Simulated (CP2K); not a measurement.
**Inner-shell spectrum of trimethylphosphine**

Aim: the absorption lines of gas-phase trimethylphosphine (C K edge), atom by atom, and how they depend on functional, basis and the core-level correction.

Program: CP2K 2026.2. Level of theory: linear-response TDDFT with core-valence separation, all-electron GAPW. Results are calculated unless marked as measured.

**1. Set-up**

Bond lengths: C1–P2 1.834 Å, P2–C3 1.834 Å, P2–C4 1.834 Å, C1–H5 1.094 Å, C1–H6 1.094 Å, C1–H7 1.094 Å, C3–H8 1.094 Å, C3–H9 1.094 Å, C3–H10 1.094 Å, C4–H11 1.094 Å, C4–H12 1.094 Å, C4–H13 1.094 Å. Angles: C1–P2–C3 100.0°, C1–P2–C4 100.0°, C3–P2–C4 100.0°, P2–C1–H5 111.8°, P2–C1–H6 110.4°, P2–C1–H7 110.4°, H5–C1–H6 108.1°, H5–C1–H7 108.1°, H6–C1–H7 108.0°, P2–C3–H8 111.8°, P2–C3–H9 110.4°, P2–C3–H10 110.4°, H8–C3–H9 108.1°, H8–C3–H10 108.1°.

**2. Relaxing the start structure**

The start structure is a rough guess, built from the bonding pattern.

Contents of run.inp:

```
&GLOBAL
  PROJECT mol
  RUN_TYPE GEO_OPT
  PRINT_LEVEL LOW
  PREFERRED_DIAG_LIBRARY SCALAPACK
&END GLOBAL
&MOTION
  &GEO_OPT
    OPTIMIZER BFGS
    MAX_ITER 60
    MAX_FORCE 6.0E-4
    MAX_DR 6.0E-3
    RMS_DR 3.0E-3
  &END GEO_OPT
&END MOTION
&FORCE_EVAL
  &DFT
    BASIS_SET_FILE_NAME BASIS_MOLOPT_UZH
    POTENTIAL_FILE_NAME POTENTIAL_UZH
    CHARGE 0
    &MGRID
      CUTOFF 320
      REL_CUTOFF 40
    &END MGRID
    &SCF
      EPS_SCF 1.0E-6
      MAX_SCF 60
    &END SCF
    &XC
      &XC_FUNCTIONAL PBE
      &END XC_FUNCTIONAL
    &END XC
  &END DFT
  &SUBSYS
    &CELL
      ABC 12 12 12
      PERIODIC XYZ
    &END CELL
    &TOPOLOGY
      &CENTER_COORDINATES
      &END CENTER_COORDINATES
    &END TOPOLOGY
    &COORD
      C    -0.421200    1.537100    0.309400
      P    -0.196800   -0.195700    0.867400
      C     1.518000   -0.496900    0.290500
      C    -1.132800   -1.075900   -0.441500
      H    -0.157200    1.661800   -0.745100
      H     0.206700    2.211200    0.899400
      H    -1.462500    1.846600    0.438400
      H     1.645400   -0.229000   -0.762600
      H     1.778700   -1.553000    0.406900
      H     2.226800    0.092400    0.879700
      H    -0.818700   -0.767200   -1.443100
      H    -0.982700   -2.156200   -0.355700
      H    -2.203800   -0.875300   -0.343800
    &END COORD
    &KIND C
      BASIS_SET TZV2P-MOLOPT-PBE-GTH-q4
      POTENTIAL GTH-PBE-q4
    &END KIND
    &KIND P
      BASIS_SET TZV2P-MOLOPT-PBE-GTH-q5
      POTENTIAL GTH-PBE-q5
    &END KIND
    &KIND H
      BASIS_SET TZV2P-MOLOPT-PBE-GTH-q1
      POTENTIAL GTH-PBE-q1
    &END KIND
  &END SUBSYS
&END FORCE_EVAL
```

Started as:

```sh
$ OMP_NUM_THREADS=4 cp2k.psmp -i run.inp -o run.out
```

Numbers of over 12 decimals in the logs are rounded to 6 here.

The log of the run:

```text
 [... set-up and first SCF ...]
    12 DIIS/Diag.  0.64E-06    0.8     0.00000073       -29.0115674635 -2.14E-11
  *** SCF run converged in    12 steps ***
  Electronic density on regular grids:        -25.9999999999        0.0000000001
  Core density on regular grids:               25.9999999977       -0.0000000023
  Total charge density on r-space grids:       -0.0000000022
  Total charge density g-space grids:          -0.0000000022
  Overlap energy of the core charge distribution:               2.59959e-06
[...]
Total charge density on r-space grids:       -0.0000000022
  Total charge density g-space grids:          -0.0000000022
  Overlap energy of the core charge distribution:               2.24362e-06
  Self energy of the core charge distribution:                -69.047907
  Core Hamiltonian energy:                                     20.592922
  Hartree energy:                                              29.593019
  Exchange-correlation energy:                                -10.150288
  Total energy:                                               -29.012252
 ENERGY| Total FORCE_EVAL ( QS ) energy [hartree]            -29.012252
```

Run time: 50 s. Hardware: 4 threads of Arm Neoverse V2, shared host; peak memory 1.1 GiB.

The optimisation converged. Bond lengths (Å): C1–P2 1.851, P2–C3 1.851, P2–C4 1.851, C–H 1.098 to 1.101.

**3. C K edge, PBEh(45%), aug-cc-pVDZ**

One atom of each bonding pattern is excited: C1 (bonded to P and 3 H), counted 3 times.

Contents of run.inp:

```
&GLOBAL
  PROJECT mol
  RUN_TYPE ENERGY
  PRINT_LEVEL LOW
  PREFERRED_DIAG_LIBRARY SCALAPACK
&END GLOBAL
&FORCE_EVAL
  &DFT
    BASIS_SET_FILE_NAME EMSL_BASIS_SETS
    POTENTIAL_FILE_NAME POTENTIAL
    AUTO_BASIS RI_XAS MEDIUM
    CHARGE 0
    &MGRID
      CUTOFF 300
      REL_CUTOFF 50
      NGRIDS 5
    &END MGRID
    &QS
      METHOD GAPW
    &END QS
    &POISSON
      PERIODIC NONE
      PSOLVER WAVELET
    &END POISSON
    &SCF
      SCF_GUESS ATOMIC
      EPS_SCF 1.0E-07
      MAX_SCF 60
    &END SCF
    &XC
      &XC_FUNCTIONAL
        &HYB_GGA_XC_PBEH
          _BETA 0.45
        &END HYB_GGA_XC_PBEH
      &END XC_FUNCTIONAL
      &HF
        FRACTION 0.45
        &MEMORY
          MAX_MEMORY 6000
        &END MEMORY
      &END HF
    &END XC
    &XAS_TDP
      &DONOR_STATES
        DEFINE_EXCITED BY_INDEX
        ATOM_LIST 1
        STATE_TYPES 1s
        N_SEARCH 8
        LOCALIZE
      &END DONOR_STATES
      TAMM_DANCOFF T
      N_EXCITED 30
      GRID C 150 200
      &KERNEL
        RI_REGION 3
        &XC_FUNCTIONAL
          &HYB_GGA_XC_PBEH
            _BETA 0.45
          &END HYB_GGA_XC_PBEH
        &END XC_FUNCTIONAL
        &EXACT_EXCHANGE
          FRACTION 0.45
        &END EXACT_EXCHANGE
      &END KERNEL
    &END XAS_TDP
    &LOCALIZE
    &END LOCALIZE
  &END DFT
  &SUBSYS
    &CELL
      ABC 13 13 13
      PERIODIC NONE
    &END CELL
    &TOPOLOGY
      &CENTER_COORDINATES
      &END CENTER_COORDINATES
    &END TOPOLOGY
    &COORD
      C    -0.420461    1.541449    0.303780
      P    -0.202214   -0.200560    0.889749
      C     1.522058   -0.495844    0.286067
      C    -1.133101   -1.077263   -0.448288
      H    -0.153934    1.662368   -0.757992
      H     0.206825    2.213301    0.905301
      H    -1.466268    1.847762    0.442992
      H     1.645553   -0.225279   -0.774466
      H     1.779298   -1.556386    0.412385
      H     2.228765    0.093016    0.886411
      H    -0.814410   -0.763846   -1.454880
      H    -0.984187   -2.161310   -0.351398
      H    -2.207922   -0.877408   -0.339661
    &END COORD
    &KIND C
      BASIS_SET aug-cc-pVDZ
      POTENTIAL ALL
    &END KIND
    &KIND P
      BASIS_SET aug-cc-pVDZ
      POTENTIAL ALL
    &END KIND
    &KIND H
      BASIS_SET aug-cc-pVDZ
      POTENTIAL ALL
    &END KIND
  &END SUBSYS
&END FORCE_EVAL
```

The log of the run:

```text
[banner, memory and clock lines left out]
 [... set-up lines ...]
 [... banner ...]
 TOTAL NUMBERS AND MAXIMUM NUMBERS
  Total number of            - Atomic kinds:                                   3
                             - Atoms:                                         13
                             - Shell sets:                                    77
                             - Shells:                                        83
                             - Primitive Cartesian functions:                138
                             - Cartesian basis functions:                    185
                             - Spherical basis functions:                    177
  Maximum angular momentum of the orbital basis functions:                     2
 SCF PARAMETERS         Density guess:                                    ATOMIC
                        max_scf:                                              60
                        max_scf_history:                                       0
                        max_diis:                                              4
                        eps_scf:                                        1.00E-07
                        eps_scf_history:                                0.00E+00
                        eps_diis:                                       1.00E-01
                        eps_eigval:                                     1.00E-05
                        level_shift [a.u.]:                             0.000000
                        Mixing method:                           DIRECT_P_MIXING
                        No outer SCF
 Extrapolation method: initial_guess
 Number of electrons:                                                         42
 Number of occupied orbitals:                                                 21
 Number of molecular orbitals:                                                21
 Number of orbital functions:                                                177
 Number of independent orbital functions:                                    177
 SCF WAVEFUNCTION OPTIMIZATION
  Step     Update method      Time    Convergence         Total energy    Change
     1 P_Mix/Diag. 0.40E+00    7.9     0.66223301      -461.6595761112 -4.62E+02
     2 P_Mix/Diag. 0.40E+00    1.8     0.32257044      -461.1887355841  4.71E-01
     3 P_Mix/Diag. 0.40E+00    1.8     0.17234163      -461.0027975621  1.86E-01
     4 P_Mix/Diag. 0.40E+00    1.8     0.10371917      -460.9294451377  7.34E-02
     5 P_Mix/Diag. 0.40E+00    1.8     0.06598036      -460.8996438961  2.98E-02
     6 DIIS/Diag.  0.29E-02    1.8     0.06313285      -460.8870289885  1.26E-02
     7 DIIS/Diag.  0.44E-03    1.8     0.00354433      -460.8759456403  1.11E-02
     8 DIIS/Diag.  0.14E-03    1.8     0.00268489      -460.8759465735 -9.33E-07
     9 DIIS/Diag.  0.22E-03    1.8     0.00083869      -460.8759466292 -5.57E-08
    10 DIIS/Diag.  0.14E-04    1.9     0.00012190      -460.8759467334 -1.04E-07
    11 DIIS/Diag.  0.38E-05    1.8     0.00001413      -460.8759467345 -1.10E-09
    12 DIIS/Diag.  0.18E-05    1.8     0.00000287      -460.8759467345 -3.39E-11
    13 DIIS/Diag.  0.48E-06    1.8     0.00000071      -460.8759467345 -8.01E-12
    14 DIIS/Diag.  0.16E-06    1.9     0.00000025      -460.8759467345  6.82E-13
    15 DIIS/Diag.  0.17E-07    1.8     0.00000003      -460.8759467345 -2.27E-13
  *** SCF run converged in    15 steps ***
  Electronic density on regular grids:        -29.7572248811       12.2427751189
  Core density on regular grids:               42.0000000000       -0.0000000000
  Hard and soft densities (Lebedev):         -167.8475855668     -155.6048104865
  Total Rho_soft + Rho1_hard - Rho1_soft      -41.9999999614
  Total charge density (r-space):               0.0000000386
  Total Rho_soft + Rho0_soft (g-space):         0.0000000696
  Overlap energy of the core charge distribution:               6.19807e-06
  Self energy of the core charge distribution:               -247.640245
  Core Hamiltonian energy:                                   -211.254179
  Hartree energy:                                              79.356957
  Exchange-correlation energy:                                 -7.874068
  Hartree-Fock Exchange energy:                               -18.619581
  GAPW| Exc from hard and soft atomic rho1:                   -16.172711
  GAPW| local Eh = 1 center integrals:                        -38.672125
  Total energy:                                              -460.875947
  !===========================================================================!
  !                              XAS TDP                                      !
  !    Starting TDDFPT driven X-rays absorption spectroscopy calculations     !
  !===========================================================================!
  # Create and initialize the XAS_TDP environment
 LOCALIZE| The spread relative to a set of orbitals is computed
 LOCALIZE| Orbitals to be localized: Those with index between          1 and        8
 LOCALIZE| Spread defined by the Berry phase operator
 LOCALIZE| Optimal unitary transformation generated by Jacobi algorithm
  XAS_TDP| Reference calculation: Restricted Closed-Shell Kohn-Sham
  XAS_TDP| Tamm-Dancoff Approximation (TDA): On
  XAS_TDP| Transition Dipole Representation: VELOCITY
  XAS_TDP| EPS_PGF_XAS: 1.0E-05 (= EPS_PGF_ORB)
  XAS_TDP| EPS_FILTER: 1.0E-10
  XAS_TDP| Radial Grid(s) Info: Kind,  na,  nr
                                   C, 150, 200
  XAS_TDP| RI Region's Radius:  3.00 Ang
  XAS_TDP| XC Kernel Functional(s) used for the kernel:
 [... set-up lines ...]
  XAS_TDP| Exact Exchange Kernel: Yes
  EXACT_EXCHANGE| Scale: 0.450
  EXACT_EXCHANGE| Potential : Coulomb
  EXACT_EXCHANGE| EPS_SCREENING: 1.0E-08
  XAS_TDP| Overlap matrix occupation:  1.00
  # Localizing core orbitals for better identification
    Spread Functional     sum_in -w_i ln(|z_in|^2)    sum_in w_i(1-|z_in|^2)
                          sum_in w_i(1-|z_in|^2)/n
    Initial Spread (Berry) :                 6.1997511728        6.0473013829
                                             0.7559126729
    Localization by iterative Jacobi rotation
    Localization  for spin   1 converged in   1347 iterations
    Spread Functional     sum_in -w_i ln(|z_in|^2)    sum_in w_i(1-|z_in|^2)
                          sum_in w_i(1-|z_in|^2)/n
    Total Spread (Berry) :                   1.2637620751        1.2609429863
                                             0.1576178733
  # Diagonalize localized MOs wrt the KS matrix in the subspace of each excited
    atom for better donor state identification.
  # Assign the relevant subset of the    8  lowest energy MOs to excited atoms
                    Associated    Associated        Distance to   MO spread (Ang^2)
  Spin  MO index    atom index     atom kind    MO center (Ang)   -w_i ln(|z_ij|^2)
     1         3             1             C          2.955E-05           2.756E-02
  # Integrating the xc kernel on the atomic grids ...
      Excited atom, natoms in RI_REGION:
                 1                    9
  # Computing the RI 3-center Coulomb integrals ...
  # Computing the RI 3-center Exchange integrals for batch    1(/   1) of 1 atoms of kind: C
  # Start of calculations for donor state of type 1s for atom   1 of kind C
    The following localized MO(s) have been associated with the donor state(s)
    based on the overlap with the components of a minimal STO basis:
                                             Spin   MO index     overlap(sum)
                                                1          3          0.99242
    The next best overlap for spin 1 is 0.00000 for MO with index    1
    Mulliken population analysis retricted to the associated MO(s) yields:
                                                  Spin  MO index     charge
                                                     1         3      0.992
    Calculations done:
    First singlet XAS excitation energy (eV):                283.674487
  !===========================================================================!
  !     End of TDDFPT driven X-rays absorption spectroscopy calculations      !
  !===========================================================================!
 ENERGY| Total FORCE_EVAL ( QS ) energy [hartree]           -460.875947
```

It took 39 s on 4 threads; peak memory 1.9 GiB.

177 basis functions. The leading line of an atom is its first one with 35 % of the strongest within 2.5 eV of its lowest line over the strength cut. The first lines with a strength over 0.0015, states within 0.01 eV together:

```csv
atom,energy (eV),states,"strength, one atom"
"C1 (bonded to P and 3 H), 3 alike",283.67,1,0.0056
,284.20,1,0.0197
,284.37,1,0.0175
,284.45,1,0.0184
,284.97,1,0.0045
,285.10,1,0.0105
,285.35,1,0.0021
```

On this uncorrected scale the thresholds (GW2X ionisation energy less its shift, from the run below) lie at C1 285.7 eV; lines above them are discretised continuum.

Broadened with Gaussians of full width 0.5 eV, alike atoms added (oscillator strength per eV; rows of zeros left out):

```csv
E (eV),sum
283.25,0.004
283.50,0.023
283.75,0.043
284.00,0.113
284.25,0.258
284.50,0.228
284.75,0.094
285.00,0.086
285.25,0.072
285.50,0.040
285.75,0.032
286.00,0.025
286.25,0.035
286.50,0.076
286.75,0.098
287.00,0.092
287.25,0.103
287.50,0.088
287.75,0.051
288.00,0.018
288.25,0.019
288.50,0.031
288.75,0.019
289.00,0.006
```

**4. GW2X correction, C K edge**

Changed: GW2X switched on. The orbitals of the earlier run with this functional and basis are copied in, so most of the SCF is skipped.

Changes to run.inp since step 3:

```diff
@@ -25,3 +25,3 @@
     &SCF
-      SCF_GUESS ATOMIC
+      SCF_GUESS RESTART
       EPS_SCF 1.0E-07
@@ -64,2 +64,4 @@
       &END KERNEL
+      &GW2X
+      &END GW2X
     &END XAS_TDP
```

The log of the run:

```text
 [... SCF ...]
 Total energy:                                              -460.875947
 [...]
  # Start of calculations for donor state of type 1s for atom   1 of kind C
    The following localized MO(s) have been associated with the donor state(s)
    based on the overlap with the components of a minimal STO basis:
                                             Spin   MO index     overlap(sum)
                                                1          3          0.99242
    The next best overlap for spin 1 is 0.00000 for MO with index    1
    Mulliken population analysis retricted to the associated MO(s) yields:
                                                  Spin  MO index     charge
                                                     1         3      0.992
    - GW2X correction for donor MO with spin  1 and MO index    3:
                             iteration                convergence (eV)
                                     1                       11.497644
                                     2                        1.723058
                                     3                        0.017209
                                     4                        0.000002
      Final GW2X shift for this donor MO (eV):   5.854020
    Calculations done:
    First singlet XAS excitation energy (eV):                289.528507
    Ionization potentials for XPS (GW2X):                    291.551554
  !===========================================================================!
  !     End of TDDFPT driven X-rays absorption spectroscopy calculations      !
  !===========================================================================!
 ENERGY| Total FORCE_EVAL ( QS ) energy [hartree]           -459.586433
```

Wall time 15 s (4 threads); peak memory 1.9 GiB; 40 s of CPU time.

The closing ENERGY line (-459.586 Ha) differs from the SCF total energy (-460.876 Ha); it is printed after the GW2X step and isn't used here.

Against PBEh(45%) in aug-cc-pVDZ, the leading line moves by +5.86 eV, to 290.06 eV.

```csv
atom,GW2X shift (eV),core ionisation energy (eV),leading line (eV),term value (eV)
C1,5.85,291.55,290.06,1.49
```

**5. Another functional, C K edge**

Changed: functional from PBEh(45%) to PBE0.

Changes to run.inp since step 3:

```diff
@@ -32,3 +32,2 @@
         &HYB_GGA_XC_PBEH
-          _BETA 0.45
         &END HYB_GGA_XC_PBEH
@@ -36,3 +35,3 @@
       &HF
-        FRACTION 0.45
+        FRACTION 0.25
         &MEMORY
@@ -57,3 +56,2 @@
           &HYB_GGA_XC_PBEH
-            _BETA 0.45
           &END HYB_GGA_XC_PBEH
@@ -61,3 +59,3 @@
         &EXACT_EXCHANGE
-          FRACTION 0.45
+          FRACTION 0.25
         &END EXACT_EXCHANGE
```

The log of the run:

```text
 [... SCF ...]
 Total energy:                                              -460.824355
 [...]
  # Start of calculations for donor state of type 1s for atom   1 of kind C
    The following localized MO(s) have been associated with the donor state(s)
    based on the overlap with the components of a minimal STO basis:
                                             Spin   MO index     overlap(sum)
                                                1          3          0.99117
    The next best overlap for spin 1 is 0.00000 for MO with index    1
    Mulliken population analysis retricted to the associated MO(s) yields:
                                                  Spin  MO index     charge
                                                     1         3      0.991
    Calculations done:
    First singlet XAS excitation energy (eV):                277.166223
  !===========================================================================!
  !     End of TDDFPT driven X-rays absorption spectroscopy calculations      !
  !===========================================================================!
 ENERGY| Total FORCE_EVAL ( QS ) energy [hartree]           -460.824355
```

The job ended after 42 s (4 threads; peak memory 1.9 GiB; 1.9 min of CPU time).

For C1 the rule picks another line of the list in the two runs, so no shift is given.

(Continued in part 2 of 2.)

[Banner, clock and machine lines of the logs are left out without a mark of their own.]

[Logs are printed without paths, hosts, clocks, repeated set-up lines and the standing remarks that a program may print on its own settings, such as how far it seeks lower states.]

[Hosts, paths, dates, database ids (printed as entryN), source tags and the programs' standing remarks are cut or masked in the printed files.]
